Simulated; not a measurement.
# Calculated records

**Co2P2Ru: relaxing a made-up structure**

The structure is tetragonal, space group I4/mmm (No. 139). Conventional cell: a = 3.605 Å, b = 3.605 Å, c = 9.147 Å, α = 90.00°, β = 90.00°, γ = 90.00°. Nearest to Ru lie 8 P at 2.76 Å and 8 Co at 2.91 Å. Nearest to Co lie 4 P at 2.18 Å and 4 Co at 2.55 Å and 4 Ru at 2.91 Å. Nearest to P lie 1 P at 2.13 Å and 4 Co at 2.18 Å and 4 Ru at 2.76 Å. Farther neighbours are not listed.

```xyz
5
Lattice="-1.8026 1.8026 4.5736 1.8026 -1.8026 4.5736 1.8026 1.8026 -4.5736" Properties=species:S:1:pos:R:3 pbc="T T T"
Ru    0.0000    0.0000    0.0000
Co    1.8026    0.0000    2.2868
Co    0.0000    1.8026    2.2868
P     0.0000    0.0000    3.5072
P     0.0000    0.0000    5.6400
```

| Quantity | Value |
| --- | --- |
| method | DFT, PBE, plane-wave PAW, files of the set soft_1, scalar-relativistic, ferromagnetic start, cell and ions relaxed at zero pressure; PAW set soft_1 |
| program | unnamed code |
| settings | cutoff 420 eV, 10×10×10 k-mesh, Fermi-Dirac occupations, smearing width 0.05 eV, collinear spin, PAW set soft 1, starting moments 1 2 2 0 0 μB |
| cost | 1 run, 92 s in all on 4 threads of Arm Neoverse V1, shared host (the runs of this entry) |
| notes | The program’s warnings: seeded moment not kept. |
| space group, relaxed | I4/mmm |
| conventional cell | a = 3.605, b = 3.605, c = 9.147 Å; α = 90.0°, β = 90.0°, γ = 90.0° |
| volume per atom | 11.89 Å³ (guess 11.08) |
| total moment | 0.00 μB in the cell of 5 atoms |

Co2P2Ru relaxes to I4/mmm with a = 3.605, b = 3.605 and c = 9.147 Å. The guessed volume was 7 % too small.

[Logs are printed without paths, hosts, clocks, repeated set-up lines and the standing remarks that a program may print on its own settings, such as how far it seeks lower states.]

[Hosts, paths, dates, database ids (printed as entryN), source tags and the programs' standing remarks are cut or masked in the printed files.]
